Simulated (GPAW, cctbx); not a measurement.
# Reading charge transfer from structure factors

TiB, F-43m (no. 216), a = 4.9569 Å, b = 4.9569 Å, c = 4.9569 Å, α = 90.00°, β = 90.00°, γ = 90.00°.

| atom | mult. | x | y | z |
| --- | --- | --- | --- | --- |
| Ti1 | 4 | 0 | 0 | 0 |
| B1 | 4 | 1/4 | 3/4 | 3/4 |

The structure was built from the zinc-blende structure type, with a starting volume within about 10 % of a database entry's, and then relaxed; it need not be the stable form.

Absolute values of the static structure factors of the conventional cell from DFT (PBE, GPAW) against free spherical atoms, in electrons:

| hkl | d (Å) | free atoms | crystal |
| --- | --- | --- | --- |
| 111 | 2.862 | 68.21 | 68.33 |
| 020 | 2.478 | 53.00 | 52.05 |
| 022 | 1.752 | 62.49 | 62.48 |
| 131 | 1.495 | 49.83 | 49.62 |
| 222 | 1.431 | 40.66 | 40.96 |
| 040 | 1.239 | 49.90 | 49.47 |
| 133 | 1.137 | 41.00 | 41.13 |
| 042 | 1.108 | 33.34 | 33.23 |
| 242 | 1.012 | 43.13 | 43.18 |
| 333 | 0.954 | 35.89 | 36.05 |

**Question.** Which way does charge move, and which reflections show it best?

Project each element's phase sum on the total phase. At low angle |F| should rise if density moves to atoms that scatter in phase and fall if it moves to atoms that scatter against it.

| hkl | Ti in phase | B in phase | change (e) | (%) |
| --- | --- | --- | --- | --- |
| 111 | +3.9 | +0.7 | +0.13 | +0.2 |
| 020 | +4.0 | -4.0 | -0.94 | -1.8 |
| 022 | +4.0 | +4.0 | -0.01 | 0.0 |
| 131 | +4.0 | +0.6 | -0.21 | -0.4 |
| 222 | +4.0 | -4.0 | +0.30 | +0.7 |
| 040 | +4.0 | +4.0 | -0.42 | -0.8 |
| 133 | +3.9 | +0.6 | +0.13 | +0.3 |
| 042 | +4.0 | -4.0 | -0.10 | -0.3 |

Low-angle reflections that set elements apart and change by more than 0.05 e: 111 and 020. The real-space density gives Voronoi charges Ti +0.33, B -0.33 e. The signs that these charges predict hold for 020 and fail for 111, so the simple rule can't give the direction here. The reflections see the density near the nuclei and the atoms' change of size and shape; Voronoi cells count what crosses the midplanes.

Run times and hardware (TiB), on shared hosts:

| program | run | level | atoms | k-mesh | cutoff | hardware | wall time |
| --- | --- | --- | --- | --- | --- | --- | --- |
| GPAW | relaxation | PBE | 2 | 7×7×7 | 670 eV | 4 MPI ranks of Arm Neoverse V2 | 11 s |
| GPAW | SCF and density | PBE | 2 | 8×8×8 | 550 eV | 4 MPI ranks of Arm Neoverse V2 | 5 s |
| cctbx | structure factors | – | – | – | – | 1 thread of Arm Neoverse V2 | 0.25 s |

Each time is that of one step. Some steps read the files of earlier runs, which need not all be listed here.
